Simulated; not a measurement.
# TeMoS (2H monolayer): the gap up the ladder of methods, part 2 of 2

Wanted: a ladder of band gaps for TeMoS (2H monolayer), from density functionals to G0W0.

Density functionals, hybrids and G0W0, plane waves, PAW. Known limits of the many-body steps: finite bands, screening cutoff and k mesh; no spin-orbit coupling in G0W0; screening cutoff under 40 eV in some runs.

So far. Step 2 (PBE on the 6×6×1 mesh): Over mesh and path the gap is 1.165 eV, from k = Γ to k = (0.200, 0.200, 0.000). The least direct gap found is 1.513 eV, at k = (0.333, 0.333, 0.000). On the 6×6×1 mesh alone the same run gives 1.193 eV, so that mesh misses an edge of PBE: 1.193 − 1.165 = +0.028 eV. Step 3 (PBE+SOC on the 6×6×1 mesh): Over mesh and listed points the gap is 1.151 eV, from k = Γ to k = (0.200, 0.200, 0.000). The least direct gap found is 1.401 eV, at k = (0.333, 0.333, 0.000).

## 4. HSE06 on the 6×6×1 mesh

HSE06 mixes in a quarter of exact exchange at short range.

This step: DFT, HSE06, plane waves, PAW; PAW set soft_1.

input.yaml

```yaml
crystal:
  lattice:
    - [3.3267677371, 0.0, 0.0]
    - [-1.6633838686, 2.8810653728, 0.0]
    - [0.0, 0.0, 30.0]
  atoms:
    - { symbol: Mo, position: [0.3333333333, 0.6666666667, 0.5072025434] }
    - { symbol: S, position: [0.6666666667, 0.3333333333, 0.5565121321] }
    - { symbol: Te, position: [0.6666666667, 0.3333333333, 0.4434878679] }
  periodic: [true, true, false]
kpoints:
  mp_grid: { grid: [6, 6, 1] }
  band_path:
    path:
      - [0.0, 0.0, 0.0]
      - [0.5, 0.0, 0.0]
      - [0.3333333333, 0.3333333333, 0.0]
      - [0.2, 0.2, 0.0]
    npoints: 1
hamiltonian:
  xc: hse06
  pseudopotentials: { kind: paw, paw: { folder: soft_1 } }
scf:
  occupations: { method: fixed }
  n_extra_bands: 5
output:
  eigenvalues: true
```

The run is started by

```bash
$ dft run input.yaml --threads 8 --pin off --max-ram 17510MiB --backend cpu --events-out ev --progress --plain --runs-dir out
```

Numbers of over 12 decimals in the logs are rounded to 6 here.

The log of the run:

```text
[...]
davidson cushion auto → on  (no smearing: the cushion is to keep the highest requested band from converging to the state above it; pin scf.eigensolver.cushion to override)
Crystal: 3 atoms, lattice volume = 287.539 Å³
Basis set: ecut = 420 eV, 5705 PW (Γ)
Bands: 23, of which v1, the nominal top of the filled ones, is band 18 counted from 1 (17 counted from 0)
Symmetry: 6 space group operations
[...]
k-points: 7 of 36 (time reversal used)
[...]
k-point 0: bands = [... 14 lower, -8.4895, -6.5929, -6.5929, -5.5772, -2.2585, -2.2585, -1.3138, -1.1175, ... 1 higher]
  k-point 1: bands = [... 14 lower, -8.4333, -7.2001, -6.8437, -5.8540, -3.0438, -2.4030, -2.3335, -1.3572, ... 1 higher]
  k-point 2: bands = [... 14 lower, -8.7450, -7.8576, -6.6279, -6.5254, -3.6348, -3.1029, -1.7823, -1.0027, ... 1 higher]
  k-point 6: bands = [... 14 lower, -9.4640, -9.1461, -7.9895, -5.8700, -3.8954, -2.8060, -1.9395, -0.3787, ... 1 higher]
  the weakly bound empty levels are not read free of the cell's end (exact_exchange)
[key lines of the parts left out:]
Free energy (F): -12846.581794 eV
Fermi energy:    -5.577158 eV
```

Run time: 59 s. Hardware: 8 threads of Arm Neoverse N1, shared host; peak memory 4 GiB; 7 min of CPU time.

This step gave:

```
gap                             : 1.656 eV
valence top at                  : Γ
conduction bottom at            : k = (0.200, 0.200, 0.000)
least direct gap                : 1.975 eV
ionisation potential (top face) : 6.382 eV
electron affinity (top face)    : 4.726 eV
exact-exchange fraction         : 0.25
```

Over mesh and listed points the gap is 1.656 eV, from k = Γ to k = (0.200, 0.200, 0.000). The least direct gap found is 1.975 eV, at k = (0.333, 0.333, 0.000). On the 6×6×1 mesh alone the same run gives 1.682 eV, so that mesh misses an edge of HSE06: 1.682 − 1.656 = +0.026 eV. HSE06 against PBE: 1.656 − 1.165 = +0.491 eV, with the same mesh, files and cutoff, and both edges at the same k points. The program's warnings for this run: metallic iterate.

## 5. G0W0@PBE, 6×6×1 mesh, 342 empty bands, screening to 65 eV, PAW set soft_1 files

G0W0 replaces the xc potential by a self-energy built once from the orbitals of the start. Levels are corrected in the window of bands that the input names, at points of the mesh.

This step: G0W0 on PBE, plane waves, PAW; PAW set soft_1.

input.yaml

```yaml
crystal:
  lattice:
    - [3.3267677371, 0.0, 0.0]
    - [-1.6633838686, 2.8810653728, 0.0]
    - [0.0, 0.0, 30.0]
  atoms:
    - { symbol: Mo, position: [0.3333333333, 0.6666666667, 0.5072025434] }
    - { symbol: S, position: [0.6666666667, 0.3333333333, 0.5565121321] }
    - { symbol: Te, position: [0.6666666667, 0.3333333333, 0.4434878679] }
  periodic: [true, true, false]
kpoints:
  mp_grid: { grid: [6, 6, 1] }
hamiltonian:
  xc: pbe
  pseudopotentials: { kind: paw, paw: { folder: soft_1 } }
scf:
  occupations: { method: fixed }
  convergence: { dr2_threshold: 1.0e-10 }
gw:
  n_empty_bands: 342
  ecut_chi: 65.0
  qp_bands: [v2, c2]
  qp_kpoints: band_edges
  screening: { model: contour_deformation }
```

The log of the run:

```text
[...]
Crystal: 3 atoms, lattice volume = 287.539 Å³
Basis set: ecut = 420 eV, 5705 PW (Γ)
Bands: 22, of which v1, the nominal top of the filled ones, is band 18 counted from 1 (17 counted from 0)
Symmetry: 6 space group operations
[...]
k-points: 7 of 36 (time reversal used)
[...]
1    20     -2.7007   -13.4884    -4.0626   -18.2193  0.7007    -2.0121    -2.0324  root
[...]
6    17     -7.2639   -18.9567     2.3264   -16.4870  0.6907    -7.4071    -7.4071  root
     6    18     -5.4848   -18.3487     0.4605   -17.9959  0.7058    -5.3774    -5.3771  root
     6    19     -3.9718   -15.6444    -3.6681   -20.0433  0.6977    -3.2203    -3.2411  root
     6    20     -3.0125   -13.4175    -3.8933   -17.9715  0.7081    -2.3321    -2.3518  root
[key lines of the parts left out:]
SCF converged after 15 iterations
Free energy (F): -12839.687146 eV
Fermi energy:    -5.164679 eV
```

The job ended after 2.5 min (8 threads; peak memory 4.6 GiB).

This step gave:

```yaml
bands_summed: 360
plane_waves_in_the_screening_matrix: 327
g0w0_gap_over_the_corrected_points: 1.811 eV
k_of_the_valence_top: 0, 0, 0
k_of_the_conduction_bottom: 0.1667, 0.1667, 0
starting_gap_on_the_mesh: 1.193 eV
z_at_the_valence_top: 0.7044
z_at_the_conduction_bottom: 0.7182
least_direct_g0w0_gap_over_the_corrected_points: 2.136 eV
```

Over all 7 irreducible mesh points the G0W0 gap is 1.811 eV, from k = Γ to k = (0.167, 0.167, 0.000). The PBE gap of this run on the mesh is 1.193 eV. Other states bound it: the two that bound the G0W0 gap lie 1.198 eV apart in PBE, so state for state the correction is 1.811 − 1.198 = +0.613 eV, while gap against gap it is 1.811 − 1.193 = +0.618 eV.

## 6. All levels together

Each gap is the least one over the points named; times are wall times on shared hosts, not benchmarks. A G0W0 time includes the run's own self-consistent start. Runs with listed points see these and the mesh alone, so an edge that moves elsewhere is missed. Rows marked * are further runs, not shown as steps, whose inputs differ from the G0W0 step on the same start in the columns given; solver thresholds can differ too.

```csv
level,mesh,"files, cutoff","bands summed, screening",points,gap (eV),valence top,conduction bottom,least direct gap (eV),time
PBE,6×6×1,"soft_1 PAW, 420 eV",-,mesh and path,1.165,Γ,"(0.200, 0.200, 0.000)",1.513,4.5 s
PBE+SOC,6×6×1,"soft_1 PAW, 420 eV",-,mesh and listed points,1.151,Γ,"(0.200, 0.200, 0.000)",1.401,11 s
HSE06,6×6×1,"soft_1 PAW, 420 eV",-,mesh and listed points,1.656,Γ,"(0.200, 0.200, 0.000)",1.975,59 s
G0W0@PBE*,6×6×1,"soft_1 PAW, 420 eV","159, 36 eV",all 7 irreducible mesh points,1.814,Γ,"(0.167, 0.167, 0.000)",2.139,34 s
G0W0@PBE,6×6×1,"soft_1 PAW, 420 eV","360, 65 eV",all 7 irreducible mesh points,1.811,Γ,"(0.167, 0.167, 0.000)",2.136,2.5 min
```

## 7. Outcome

| Quantity | Value |
| --- | --- |
| PBE, over mesh and path | 1.165 eV |
| PBE+SOC, over mesh and listed points | 1.151 eV |
| HSE06, over mesh and listed points | 1.656 eV |
| G0W0@PBE (360 bands, 6×6×1), over all 7 irreducible mesh points | 1.811 eV |
| known limits | finite bands, screening cutoff and k mesh; no spin-orbit coupling in G0W0; screening cutoff under 40 eV in some runs |

The rows run from 1.151 eV (PBE+SOC) to 1.814 eV (G0W0@PBE (159 bands, 6×6×1)). They differ in bands and screening cutoff of G0W0 and the points over which the gap was sought as well as in level, so only pairs that share these are like for like. PBE+SOC against PBE: 1.151 − 1.165 = −0.014 eV, with the same mesh, set of files (read in its fully relativistic form for the spin-orbit run) and cutoff, and both edges at the same k points. The spin-orbit run sees mesh and listed points alone, so its gap is an upper bound: the coupling can move an edge off these points, the more so as this crystal has no centre of inversion, and the change over the zone, its sign included where it is small, is not known. HSE06 against PBE: 1.656 − 1.165 = +0.491 eV, with the same mesh, files and cutoff, and both edges at the same k points. G0W0@PBE (360 bands, 6×6×1) moves the gap of its own start on the mesh by 1.811 − 1.193 = +0.618 eV, with other states at the edges (they lie 1.198 eV apart at the start). Over mesh and path, PBE puts the conduction bottom at k = (0.200, 0.200, 0.000), where no G0W0 correction was computed. The G0W0 gap over the whole zone is therefore not known from this run; at its settings it can only be equal to or under the 1.811 eV found, and no correction is carried over from another point. For the start itself the gap is 1.165 eV over mesh and path and 1.193 eV on the mesh of the G0W0 run. What spin-orbit coupling does to the G0W0 levels was not computed, so no sum with the G0W0 gap is formed. For G0W0@PBE: from 159 bands and 36 eV to 360 bands and 65 eV the gap moves by 1.811 − 1.814 = −0.003 eV; bands and screening cutoff rise together, so their parts are not told apart. Two runs can't test a law of convergence, so the limit is not known. The G0W0 runs are scalar-relativistic. No pair of G0W0 runs that differ in the mesh alone is shown (6×6×1 is a supercell whose nearest images lie 20 Å apart), so the error from the mesh is not known here. G0W0 is shown with one set of atomic data (soft_1 PAW), so the error from the files is not known here. A screening cutoff under 40 eV is crude: G0W0@PBE with 159 bands at 36 eV.

[Paths, hosts, dates, memory and timing lines, banners, echoed tables and standing remarks are left out of the program output.]

[Logs are printed without paths, hosts, clocks, repeated set-up lines and the standing remarks that a program may print on its own settings, such as how far it seeks lower states.]

[Runs of the session that timed out or met a known fault of the program may be left out.]

[Cells called generated may have been cut or substituted from an entry of the Crystallography Open Database or the Materials Project.]

[Hosts, paths, dates, database ids (printed as entryN), source tags and the programs' standing remarks are cut or masked in the printed files.]
